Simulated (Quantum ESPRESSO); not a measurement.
# BaZrO3 (Pm-3m): zone-centre phonons, part 5 of 6

Aim: the zone-centre modes of BaZrO3 (Pm-3m).

Quantum ESPRESSO 7.5; DFT PBE, scalar-relativistic, plane waves, GBRV ultrasoft pseudopotentials.

So far. Step 6 (Modes with the sum rule): The rule moves no optical mode by more than 0.3 cm⁻¹. Step 9 (Modes along a direction of q (1 0 0)): The field moves 3 modes; the highest of them now lies at 660 cm⁻¹, where the highest that moved away lay at 468.

## Step 11: Linear response at Γ, volume × 0.94

It starts from a fresh copy of the ground state of step 10.

ph.in reads:

```
phonons
&INPUTPH
  prefix = 'x'
  outdir = './tmp'
  fildyn = 's.dyn'
  tr2_ph = 1.0d-18
  epsil  = .true.
/
0.000000000000 0.000000000000 0.000000000000
```

Started as:

```console
OMP_NUM_THREADS=1 mpirun -n 4 ph.x -nk 4 -in ph.in > ph.out
```

What it wrote:

```text
[banners, grids, parts of the stress and lines that vanish by symmetry left out]
[banner, memory and clock lines left out]
Program PHONON v.7.5

     ./tmp/x.save/

     IMPORTANT: XC functional enforced from input :
     Exchange-correlation= PBE
                           (   1   4   3   4   0   0   0)
     Any further DFT definition will be discarded
     Please, verify this is what you really want

     G-vector sticks info

     negative rho (up, down):  1.527E-01 0.000E+00
     Reading collected, re-writing distributed wavefunctions in ./tmp/

     Number and degeneracy of irreps per q-point
       N         xq(1)         xq(2)         xq(3)   N irreps
       1   0.000000000   0.000000000   0.000000000       5
        3   3   3   3   3

     Calculation of q =    0.0000000   0.0000000   0.0000000

     phonons

     bravais-lattice index     =            0
     lattice parameter (alat)  =       7.8332  a.u.
     unit-cell volume          =     480.6304 (a.u.)^3
     number of atoms/cell      =            5
     number of atomic types    =            3
     kinetic-energy cut-off    =      55.0000  Ry
     charge density cut-off    =     440.0000  Ry
     convergence threshold     =      1.0E-18
     beta                      =       0.7000
     number of iterations used =            4
     Exchange-correlation= PBE
                           (   1   4   3   4   0   0   0)

     celldm(1)=    7.83316  celldm(2)=    0.00000  celldm(3)=    0.00000
     celldm(4)=    0.00000  celldm(5)=    0.00000  celldm(6)=    0.00000

     crystal axes: (cart. coord. in units of alat)
               a(1) = (  1.0000  0.0000  0.0000 )
               a(2) = (  0.0000  1.0000  0.0000 )
               a(3) = (  0.0000  0.0000  1.0000 )

     reciprocal axes: (cart. coord. in units 2 pi/alat)
               b(1) = (  1.0000  0.0000  0.0000 )
               b(2) = (  0.0000  1.0000  0.0000 )
               b(3) = (  0.0000  0.0000  1.0000 )

     Atoms inside the unit cell:

     Cartesian axes

     site n.  atom      mass           positions (alat units)
        1  Ba    137.3270   tau(    1) = (    0.00000    0.00000    0.00000  )
        2  Zr     91.2240   tau(    2) = (    0.50000    0.50000    0.50000  )
        3  O      15.9990   tau(    3) = (    0.00000    0.50000    0.50000  )
        4  O      15.9990   tau(    4) = (    0.50000    0.00000    0.50000  )
        5  O      15.9990   tau(    5) = (    0.50000    0.50000    0.00000  )

     Computing dynamical matrix for
                    q = (   0.0000000   0.0000000   0.0000000 )

     49 Sym.Ops. (with q -> -q+G )

     G cutoff =  683.8599  (  74773 G-vectors)     FFT grid: ( 54, 54, 54)
     G cutoff =  341.9299  (  26529 G-vectors)  smooth grid: ( 40, 40, 40)
     number of k points=    20
                       cart. coord. in units 2pi/alat
        k(    1) = (   0.0000000   0.0000000   0.0000000), wk =   0.0092593
        k(    2) = (   0.0000000   0.0000000   0.1666667), wk =   0.0555556
        k(    3) = (   0.0000000   0.0000000   0.3333333), wk =   0.0555556
        [... further k-points left out ...]

     PseudoPot. # 1 for Ba read from file:
     ./pseudo/Ba.upf
     Pseudo is Ultrasoft + core correction, Zval = 10.0

     PseudoPot. # 2 for Zr read from file:
     ./pseudo/Zr.upf
     Pseudo is Ultrasoft + core correction, Zval = 12.0

     PseudoPot. # 3 for O  read from file:
     ./pseudo/O.upf
     Pseudo is Ultrasoft + core correction, Zval =  6.0

     Mode symmetry, O_h (m-3m)  point group:

     Electric field:
     Dielectric constant
     Born effective charges as d Force / d E

     Atomic displacements:
     There are    5 irreducible representations

     Representation     1      3 modes -  To be done

     Representation     2      3 modes -  To be done

     Representation     3      3 modes -  To be done

     Representation     4      3 modes -  To be done

     Representation     5      3 modes -  To be done

     Alpha used in Ewald sum =   2.8000

     negative rho (up, down):  1.527E-01 0.000E+00

     Electric Fields Calculation

      iter #   1   av.it.:   6.8
      thresh= 1.000E-02 alpha_mix =  0.700 |ddv_scf|^2 =  1.885E-08

      [... iterations left out ...]
      iter #   9   av.it.:  12.7
      thresh= 2.428E-10 alpha_mix =  0.700 |ddv_scf|^2 =  1.159E-19

     End of electric fields calculation

          Dielectric constant in cartesian axis

          (       4.874912842       0.000000000       0.000000000 )
          (       0.000000000       4.874912842       0.000000000 )
          (       0.000000000       0.000000000       4.874912842 )

          Effective charges (d Force / dE) in cartesian axis without acoustic sum rule applied (asr)

           atom    1  Ba    Mean Z*:        2.77835
      Ex  (        2.77835        0.00000        0.00000 )
      Ey  (        0.00000        2.77835        0.00000 )
      Ez  (        0.00000        0.00000        2.77835 )
           atom    2  Zr    Mean Z*:        6.12258
      Ex  (        6.12258        0.00000        0.00000 )
      Ey  (        0.00000        6.12258        0.00000 )
      Ez  (        0.00000        0.00000        6.12258 )
           atom    3  O     Mean Z*:       -2.96938
      Ex  (       -4.83490        0.00000        0.00000 )
      Ey  (        0.00000       -2.03663        0.00000 )
      Ez  (        0.00000        0.00000       -2.03663 )
           atom    4  O     Mean Z*:       -2.96938
      Ex  (       -2.03663        0.00000        0.00000 )
      Ey  (        0.00000       -4.83490        0.00000 )
      Ez  (        0.00000        0.00000       -2.03663 )
           atom    5  O     Mean Z*:       -2.96938
      Ex  (       -2.03663        0.00000        0.00000 )
      Ey  (        0.00000       -2.03663        0.00000 )
      Ez  (        0.00000        0.00000       -4.83490 )

          Effective charges Sum: Mean:       -0.00722
             -0.00722        0.00000        0.00000
              0.00000       -0.00722        0.00000
              0.00000        0.00000       -0.00722

          Effective charges (d Force / dE) in cartesian axis with asr applied:
           atom    1  Ba    Mean Z*:        2.77979
      E*x (        2.77979        0.00000        0.00000 )
      E*y (        0.00000        2.77979        0.00000 )
      E*z (        0.00000        0.00000        2.77979 )
           atom    2  Zr    Mean Z*:        6.12402
      E*x (        6.12402        0.00000        0.00000 )
      E*y (        0.00000        6.12402        0.00000 )
      E*z (        0.00000        0.00000        6.12402 )
           atom    3  O     Mean Z*:       -2.96794
      E*x (       -4.83345        0.00000        0.00000 )
      E*y (        0.00000       -2.03518        0.00000 )
      E*z (        0.00000        0.00000       -2.03518 )
           atom    4  O     Mean Z*:       -2.96794
      E*x (       -2.03518        0.00000        0.00000 )
      E*y (        0.00000       -4.83345        0.00000 )
      E*z (        0.00000        0.00000       -2.03518 )
           atom    5  O     Mean Z*:       -2.96794
      E*x (       -2.03518        0.00000        0.00000 )
      E*y (        0.00000       -2.03518        0.00000 )
      E*z (        0.00000        0.00000       -4.83345 )

     Representation #   1 modes #   1   2   3

     Self-consistent Calculation

      iter #   1   av.it.:   6.5
      thresh= 1.000E-02 alpha_mix =  0.700 |ddv_scf|^2 =  3.171E-07

      [... iterations left out ...]
      iter #   9   av.it.:  13.2
      thresh= 1.035E-10 alpha_mix =  0.700 |ddv_scf|^2 =  2.437E-20

     End of self-consistent calculation

     Convergence has been achieved

     Representation #   2 modes #   4   5   6

     Self-consistent Calculation

      iter #   1   av.it.:   6.9
      thresh= 1.000E-02 alpha_mix =  0.700 |ddv_scf|^2 =  5.750E-07

      [... iterations left out ...]
      iter #   9   av.it.:  12.6
      thresh= 3.497E-10 alpha_mix =  0.700 |ddv_scf|^2 =  1.716E-19

     End of self-consistent calculation

     Convergence has been achieved

     Representation #   3 modes #   7   8   9

     Self-consistent Calculation

      iter #   1   av.it.:   5.6
      thresh= 1.000E-02 alpha_mix =  0.700 |ddv_scf|^2 =  1.430E-07

      [... iterations left out ...]
      iter #   8   av.it.:  12.9
      thresh= 7.645E-10 alpha_mix =  0.700 |ddv_scf|^2 =  9.643E-19

     End of self-consistent calculation

     Convergence has been achieved

     Representation #   4 modes #  10  11  12

     Self-consistent Calculation

      iter #   1   av.it.:   6.5
      thresh= 1.000E-02 alpha_mix =  0.700 |ddv_scf|^2 =  3.642E-07

      [... iterations left out ...]
      iter #   8   av.it.:  13.2
      thresh= 6.255E-10 alpha_mix =  0.700 |ddv_scf|^2 =  7.946E-19

     End of self-consistent calculation

     Convergence has been achieved

     Representation #   5 modes #  13  14  15

     Self-consistent Calculation

      iter #   1   av.it.:   6.2
      thresh= 1.000E-02 alpha_mix =  0.700 |ddv_scf|^2 =  1.294E-07

      [... iterations left out ...]
      iter #   7   av.it.:  13.0
      thresh= 2.378E-10 alpha_mix =  0.700 |ddv_scf|^2 =  3.769E-20

     End of self-consistent calculation

     Convergence has been achieved

     Number of q in the star =    1
     List of q in the star:
          1   0.000000000   0.000000000   0.000000000

          Dielectric constant in cartesian axis

          (       4.874912842       0.000000000       0.000000000 )
          (       0.000000000       4.874912842       0.000000000 )
          (       0.000000000       0.000000000       4.874912842 )

          Effective charges (d Force / dE) in cartesian axis without acoustic sum rule applied (asr)

           atom    1  Ba    Mean Z*:        2.77835
      Ex  (        2.77835        0.00000        0.00000 )
      Ey  (        0.00000        2.77835        0.00000 )
      Ez  (        0.00000        0.00000        2.77835 )
           atom    2  Zr    Mean Z*:        6.12258
      Ex  (        6.12258        0.00000        0.00000 )
      Ey  (        0.00000        6.12258        0.00000 )
      Ez  (        0.00000        0.00000        6.12258 )
           atom    3  O     Mean Z*:       -2.96938
      Ex  (       -4.83490        0.00000        0.00000 )
      Ey  (        0.00000       -2.03663        0.00000 )
      Ez  (        0.00000        0.00000       -2.03663 )
           atom    4  O     Mean Z*:       -2.96938
      Ex  (       -2.03663        0.00000        0.00000 )
      Ey  (        0.00000       -4.83490        0.00000 )
      Ez  (        0.00000        0.00000       -2.03663 )
           atom    5  O     Mean Z*:       -2.96938
      Ex  (       -2.03663        0.00000        0.00000 )
      Ey  (        0.00000       -2.03663        0.00000 )
      Ez  (        0.00000        0.00000       -4.83490 )

          Effective charges Sum: Mean:       -0.00722
             -0.00722        0.00000        0.00000
              0.00000       -0.00722        0.00000
              0.00000        0.00000       -0.00722

          Effective charges (d Force / dE) in cartesian axis with asr applied:
           atom    1  Ba    Mean Z*:        2.77979
      E*x (        2.77979        0.00000        0.00000 )
      E*y (        0.00000        2.77979        0.00000 )
      E*z (        0.00000        0.00000        2.77979 )
           atom    2  Zr    Mean Z*:        6.12402
      E*x (        6.12402        0.00000        0.00000 )
      E*y (        0.00000        6.12402        0.00000 )
      E*z (        0.00000        0.00000        6.12402 )
           atom    3  O     Mean Z*:       -2.96794
      E*x (       -4.83345        0.00000        0.00000 )
      E*y (        0.00000       -2.03518        0.00000 )
      E*z (        0.00000        0.00000       -2.03518 )
           atom    4  O     Mean Z*:       -2.96794
      E*x (       -2.03518        0.00000        0.00000 )
      E*y (        0.00000       -4.83345        0.00000 )
      E*z (        0.00000        0.00000       -2.03518 )
           atom    5  O     Mean Z*:       -2.96794
      E*x (       -2.03518        0.00000        0.00000 )
      E*y (        0.00000       -2.03518        0.00000 )
      E*z (        0.00000        0.00000       -4.83345 )

     Diagonalizing the dynamical matrix

     q = (    0.000000000   0.000000000   0.000000000 )

 **************************************************************************
     freq (    1) =      -0.065801 [THz] =      -2.194893 [cm-1]
     freq (    2) =      -0.065801 [THz] =      -2.194893 [cm-1]
     freq (    3) =      -0.065801 [THz] =      -2.194893 [cm-1]
     freq (    4) =       3.604331 [THz] =     120.227531 [cm-1]
     freq (    5) =       3.604331 [THz] =     120.227531 [cm-1]
     freq (    6) =       3.604331 [THz] =     120.227531 [cm-1]
     freq (    7) =       5.399445 [THz] =     180.106090 [cm-1]
     freq (    8) =       5.399445 [THz] =     180.106090 [cm-1]
     freq (    9) =       5.399445 [THz] =     180.106090 [cm-1]
     freq (   10) =       5.768340 [THz] =     192.411100 [cm-1]
     freq (   11) =       5.768340 [THz] =     192.411100 [cm-1]
     freq (   12) =       5.768340 [THz] =     192.411100 [cm-1]
     freq (   13) =      16.407125 [THz] =     547.282784 [cm-1]
     freq (   14) =      16.407125 [THz] =     547.282784 [cm-1]
     freq (   15) =      16.407125 [THz] =     547.282784 [cm-1]
 **************************************************************************

     Mode symmetry, O_h (m-3m)  point group:

     freq (   1-   3) =         -2.2  [cm-1]   --> T_1u G_15  G_4- I
     freq (   4-   6) =        120.2  [cm-1]   --> T_1u G_15  G_4- I
     freq (   7-   9) =        180.1  [cm-1]   --> T_2u G_25  G_5-
     freq (  10-  12) =        192.4  [cm-1]   --> T_1u G_15  G_4- I
     freq (  13-  15) =        547.3  [cm-1]   --> T_1u G_15  G_4- I
```

Elapsed: 11 min, on 4 MPI ranks of Arm Neoverse V1, shared host; 43 min of CPU time.

Numbers from this step:

```yaml
miss_of_the_charge_sum_rule: 0.007230 e
largest_acoustic_frequency_at_the_zone_centre_before_the_sum_rule: -2.19 cm⁻¹
highest_optical_zone_centre_mode_no_lo_to_term: 547.3 cm⁻¹
lowest_optical_zone_centre_mode: 120.2 cm⁻¹
```

Born charge (rows field, columns displacement), before the sum rule (e), principal values of the symmetric part by kind of site:

| atom | atoms with these values | low | middle | high | mean |
| --- | --- | --- | --- | --- | --- |
| Ba1 | 1 | 2.78 | 2.78 | 2.78 | 2.78 |
| Zr2 | 1 | 6.12 | 6.12 | 6.12 | 6.12 |
| O3 | 3 | -4.83 | -2.04 | -2.04 | -2.97 |

In full for O3:

```
-4.83  0.00  0.00
 0.00 -2.04  0.00
 0.00  0.00 -2.04
```

High-frequency dielectric tensor:

```
4.87 0.00 0.00
0.00 4.87 0.00
0.00 0.00 4.87
```

The highest optical mode without the LO-TO term lies at 547.3 cm⁻¹, and the lowest at 120.2 cm⁻¹.

## Step 12: Ground state, volume × 0.97

scf.in reads:

```
&CONTROL
  calculation = 'scf'
  prefix      = 'x'
  outdir      = './tmp'
  pseudo_dir  = './pseudo'
  tprnfor     = .true.
  tstress     = .true.
/
&SYSTEM
  ibrav       = 0
  nat         = 5
  ntyp        = 3
  ecutwfc     = 55.0
  ecutrho     = 440.0
  occupations = 'fixed'
  nbnd        = 22
/
&ELECTRONS
  conv_thr         = 1.0d-12
  mixing_beta      = 0.7
  electron_maxstep = 100
/
ATOMIC_SPECIES
 Ba    137.3270  Ba.upf
 Zr     91.2240  Zr.upf
 O      15.9990  O.upf
CELL_PARAMETERS angstrom
     4.188766814    0.000000000    0.000000000
     0.000000000    4.188766814    0.000000000
     0.000000000    0.000000000    4.188766814
ATOMIC_POSITIONS crystal
 Ba     0.000000000   0.000000000   0.000000000
 Zr     0.500000000   0.500000000   0.500000000
 O      0.000000000   0.500000000   0.500000000
 O      0.500000000   0.000000000   0.500000000
 O      0.500000000   0.500000000   0.000000000
K_POINTS automatic
 6 6 6 0 0 0
```

Started as:

```console
OMP_NUM_THREADS=1 mpirun -n 4 pw.x -nk 4 -in scf.in > scf.out
```

What it wrote:

```text
[banners, grids, parts of the stress and lines that vanish by symmetry left out]
[banner, memory and clock lines left out]
Program PWSCF v.7.5

[...]
kinetic-energy cutoff     =      55.0000  Ry
     charge density cutoff     =     440.0000  Ry
     scf convergence threshold =      1.0E-12
[...]
Exchange-correlation= SLA  PW   PBE  PBE
                           (   1   4   3   4   0   0   0)
[...]
48 Sym. Ops., with inversion, found
[...]
number of k points=    20
[...]
End of self-consistent calculation
[...]
highest occupied, lowest unoccupied level (ev):     9.9654   13.2047
!    total energy              =    -267.10014568 Ry
[...]
convergence has been achieved in  16 iterations
[...]
atom    1 type  1   force =     0.00000000    0.00000000    0.00000000
     atom    2 type  2   force =     0.00000000    0.00000000    0.00000000
     atom    3 type  3   force =     0.00000000    0.00000000    0.00000000
     atom    4 type  3   force =     0.00000000    0.00000000    0.00000000
     atom    5 type  3   force =     0.00000000    0.00000000    0.00000000
     Total force =     0.000000     Total SCF correction =     0.000000
[...]
total   stress  (Ry/bohr**3)                   (kbar)     P=       47.58
[...]
XML data file, charge density, pseudopotentials, collected wavefunctions
```

The job ended after 23 s (4 MPI ranks).

This step gave:

| Property | Result |
| --- | --- |
| volume per atom | 14.70 Å³ |
| pressure | 4.758 GPa |
| gap on the k-mesh | 3.239 eV |

## Step 13: Zone-centre response, volume × 0.97

It starts from a fresh copy of the ground state of step 12.

ph.in is that of step 11.

Started as:

```console
OMP_NUM_THREADS=1 mpirun -n 4 ph.x -nk 4 -in ph.in > ph.out
```

What it wrote:

```text
[banners, grids, parts of the stress and lines that vanish by symmetry left out]
[banner, memory and clock lines left out]
Program PHONON v.7.5

[...]
Exchange-correlation= PBE
                           (   1   4   3   4   0   0   0)
[...]
kinetic-energy cut-off    =      55.0000  Ry
     charge density cut-off    =     440.0000  Ry
     convergence threshold     =      1.0E-18
[...]
Exchange-correlation= PBE
                           (   1   4   3   4   0   0   0)
[...]
q = (   0.0000000   0.0000000   0.0000000 )
     49 Sym.Ops. (with q -> -q+G )
     G cutoff =  698.3338  (  77365 G-vectors)     FFT grid: ( 54, 54, 54)
     G cutoff =  349.1669  (  27369 G-vectors)  smooth grid: ( 40, 40, 40)
     number of k points=    20
[...]
Mode symmetry, O_h (m-3m)  point group:
[...]
Dielectric constant
[...]
End of electric fields calculation
          Dielectric constant in cartesian axis
[...]
freq (    2) =      -0.116064 [THz] =      -3.871473 [cm-1]
     freq (    3) =      -0.116064 [THz] =      -3.871473 [cm-1]
     freq (    4) =       3.209738 [THz] =     107.065348 [cm-1]
     freq (    5) =       3.209738 [THz] =     107.065348 [cm-1]
     freq (    6) =       3.209738 [THz] =     107.065348 [cm-1]
     freq (    7) =       5.598469 [THz] =     186.744832 [cm-1]
     freq (    8) =       5.598469 [THz] =     186.744832 [cm-1]
     freq (    9) =       5.598469 [THz] =     186.744832 [cm-1]
     freq (   10) =       5.706737 [THz] =     190.356258 [cm-1]
     freq (   11) =       5.706737 [THz] =     190.356258 [cm-1]
     freq (   12) =       5.706737 [THz] =     190.356258 [cm-1]
     freq (   13) =      15.165125 [THz] =     505.854130 [cm-1]
     freq (   14) =      15.165125 [THz] =     505.854130 [cm-1]
     freq (   15) =      15.165125 [THz] =     505.854130 [cm-1]
[...]
Mode symmetry, O_h (m-3m)  point group:
     freq (   1-   3) =         -3.9  [cm-1]   --> T_1u G_15  G_4- I
     freq (   4-   6) =        107.1  [cm-1]   --> T_1u G_15  G_4- I
     freq (   7-   9) =        186.7  [cm-1]   --> T_2u G_25  G_5-
     freq (  10-  12) =        190.4  [cm-1]   --> T_1u G_15  G_4- I
     freq (  13-  15) =        505.9  [cm-1]   --> T_1u G_15  G_4- I
```

Run time: 11 min. Hardware: 4 MPI ranks; 44 min of CPU time.

Numbers from this step:

```yaml
miss_of_the_charge_sum_rule: 0.007110 e
largest_acoustic_frequency_at_the_zone_centre_before_the_sum_rule: -3.87 cm⁻¹
highest_optical_zone_centre_mode_no_lo_to_term: 505.9 cm⁻¹
lowest_optical_zone_centre_mode: 107.1 cm⁻¹
mean_high_frequency_dielectric_constant: 4.873
largest_born_charge_in_size_third_of_the_trace: 6.121 e
```

Born charge (rows field, columns displacement), before the sum rule (e), principal values of the symmetric part by kind of site:

| atom | atoms with these values | low | middle | high | mean |
| --- | --- | --- | --- | --- | --- |
| Ba1 | 1 | 2.76 | 2.76 | 2.76 | 2.76 |
| Zr2 | 1 | 6.12 | 6.12 | 6.12 | 6.12 |
| O3 | 3 | -4.85 | -2.02 | -2.02 | -2.96 |

In full for Zr2:

```
6.12 0.00 0.00
0.00 6.12 0.00
0.00 0.00 6.12
```

The highest optical mode without the LO-TO term lies at 505.9 cm⁻¹, -41.4 from the run before, and the lowest at 107.1 cm⁻¹.

[end of part 5 of 6]

[Host names and launcher messages were left out of these logs when they were recorded.]

[Logs are printed without paths, hosts, clocks, repeated set-up lines and the standing remarks that a program may print on its own settings, such as how far it seeks lower states.]

[Hosts, paths, dates, database ids (printed as entryN), source tags and the programs' standing remarks are cut or masked in the printed files.]
